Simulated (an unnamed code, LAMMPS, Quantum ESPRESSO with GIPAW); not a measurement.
# Reading the 17O spectrum of a model hydrous aluminosilicate glass

The model is a hydrous aluminosilicate glass of 36 atoms, Si5Al6H4O21, relaxed by DFT. Its 17O parameters were calculated by GIPAW (PBE, shifts against liquid water), field gradients by PAW.

Simulated spectrum: 17O fast MAS, 11.7 T (67.6 MHz), central transition to second order, lines broadened by 12 ppm; rigid lattice, with dipolar and J couplings and satellite transitions left out.

| δ (ppm) | intensity |
| --- | --- |
| 118 | 0.00 |
| 107 | 0.00 |
| 96 | 0.00 |
| 86 | 0.00 |
| 75 | 0.01 |
| 65 | 0.02 |
| 54 | 0.09 |
| 43 | 0.29 |
| 33 | 0.59 |
| 22 | 0.98 |
| 20 | 1.00 |
| 12 | 0.82 |
| 1 | 0.52 |
| -10 | 0.26 |
| -20 | 0.14 |
| -31 | 0.11 |
| -41 | 0.10 |
| -52 | 0.08 |
| -63 | 0.09 |
| -73 | 0.09 |
| -84 | 0.09 |
| -94 | 0.06 |
| -105 | 0.04 |
| -116 | 0.03 |
| -126 | 0.02 |
| -137 | 0.02 |
| -147 | 0.02 |
| -158 | 0.02 |
| -169 | 0.01 |
| -179 | 0.01 |
| -190 | 0.00 |
| -201 | 0.00 |
| -211 | 0.00 |
| -222 | 0.00 |
| -232 | 0.00 |
| -243 | 0.00 |
| -253 | 0.00 |

Well-separated maxima, weaker and overlapping ones left out (ppm: height): 20: 1.00.

| line | δ_iso (ppm) | span on the shift scale (ppm) | \|C_Q\| (MHz) | η_Q |
| --- | --- | --- | --- | --- |
| 1 | 64.7 | 56.3 | 5.54 | 0.25 |
| 2 | 59.5 | 51.0 | 4.36 | 0.94 |
| 3 | 52.2 | 54.1 | 4.24 | 0.74 |
| 4 | 51.4 | 50.0 | 4.04 | 0.98 |
| 5 | 50.1 | 50.7 | 5.46 | 0.33 |
| 6 | 49.5 | 41.5 | 3.81 | 0.73 |
| 7 | 47.9 | 43.3 | 3.64 | 0.85 |
| 8 | 47.7 | 41.0 | 4.25 | 0.55 |
| 9 | 46.0 | 48.6 | 3.85 | 0.35 |
| 10 | 45.6 | 76.7 | 6.66 | 0.03 |
| 11 | 43.0 | 46.4 | 4.11 | 0.40 |
| 12 | 41.4 | 51.7 | 4.44 | 0.10 |
| 13 | 39.0 | 56.5 | 7.35 | 0.63 |
| 14 | 36.0 | 69.6 | 4.61 | 0.27 |
| 15 | 28.7 | 68.3 | 4.23 | 0.53 |
| 16 | 27.8 | 50.5 | 3.61 | 0.19 |
| 17 | 25.5 | 36.2 | 7.63 | 0.86 |
| 18 | 25.3 | 68.2 | 1.91 | 0.65 |
| 19 | 23.1 | 47.2 | 7.60 | 0.94 |
| 20 | 19.0 | 56.5 | 2.36 | 0.63 |
| 21 | 17.2 | 37.8 | 7.38 | 0.77 |

**Question.** What surrounds the O atoms behind each line?

In the model: bridging Si-O-Si: lines 1, 5, 10; O on 3 (AlAlSi): lines 2, 3; bridging Al-O-Si: lines 4, 6, 7, 8, 9, 11, 12, 14, 15; bridging Al-OH-Si: lines 13, 17, 19; O on 3 (AlAlAl): line 16; bridging Al-O-Al: lines 18, 20; bridging Al-OH-Al: line 21. Some classes lie closer than the error of the calculation, or overlap, so these parameters alone don't settle every line.

| atom | surroundings | mean bond (Å) | bridge angle (°) | δ_iso (ppm) |
| --- | --- | --- | --- | --- |
| O34 | bridging Si-O-Si | 1.655 | 134 | 64.7 |
| O36 | O on 3 (AlAlSi) | 1.835 | - | 59.5 |
| O23 | O on 3 (AlAlSi) | 1.804 | - | 52.2 |
| O19 | bridging Al-O-Si | 1.689 | 129 | 51.4 |
| O18 | bridging Si-O-Si | 1.642 | 128 | 50.1 |
| O25 | bridging Al-O-Si | 1.697 | 133 | 49.5 |
| O28 | bridging Al-O-Si | 1.675 | 119 | 47.9 |
| O17 | bridging Al-O-Si | 1.672 | 139 | 47.7 |
| O29 | bridging Al-O-Si | 1.661 | 139 | 46.0 |
| O21 | bridging Si-O-Si | 1.634 | 177 | 45.6 |
| O26 | bridging Al-O-Si | 1.677 | 128 | 43.0 |
| O35 | bridging Al-O-Si | 1.683 | 134 | 41.4 |
| O27 | bridging Al-OH-Si | 1.788 | 141 | 39.0 |
| O33 | bridging Al-O-Si | 1.670 | 145 | 36.0 |
| O16 | bridging Al-O-Si | 1.672 | 142 | 28.7 |
| O32 | O on 3 (AlAlAl) | 1.795 | - | 27.8 |
| O24 | bridging Al-OH-Si | 1.802 | 122 | 25.5 |
| O20 | bridging Al-O-Al | 1.691 | 127 | 25.3 |
| O22 | bridging Al-OH-Si | 1.783 | 119 | 23.1 |
| O31 | bridging Al-O-Al | 1.693 | 133 | 19.0 |
| O30 | bridging Al-OH-Al | 1.867 | 122 | 17.2 |

Al-O-Si bridges have a mean P_Q of 4.3 MHz and Si-O-Si bridges 5.9 MHz, the drop that parts them in ¹⁷O MQMAS. The shares of structural units belong to this one small cell, cooled at 50 K/ps, and are not those of a real glass. The protons were placed by hand on the quenched network, so some sit on bridging oxygens, where a real glass might have hydrolysed the bridge. In tests on four oxide crystals this set-up gave field gradients 2 to 6 % above those of a second PAW code at oxygen, and 10 % below at Al in corundum. The k mesh (2×2×2, shifted) is coarse and was not converged for this cell. The reference line of 17O has a scatter of 5.3 ppm.

Wall times in the study that this comes from, which may hold more runs than are used here (PBE, Al6Si5H4O21, 36 atoms, k-mesh 2×2×2), on shared hosts:

| program | run | cutoff | hardware | wall time |
| --- | --- | --- | --- | --- |
| unnamed code | SCF and fields at the nuclei | 420 eV | 8 threads of Arm Neoverse N1 | 12 s |

Each time is that of one step. Some steps read the files of earlier runs, which need not all be listed here.

[Hosts, paths, dates, database ids (printed as entryN), source tags and the programs' standing remarks are cut or masked in the printed files.]

[Where a shifted k mesh is named, it is that of the shielding runs; field gradients and relaxations by the unnamed code can have run on the unshifted mesh.]

[This study's Quantum ESPRESSO runs used a patched development version (8.0dev).]
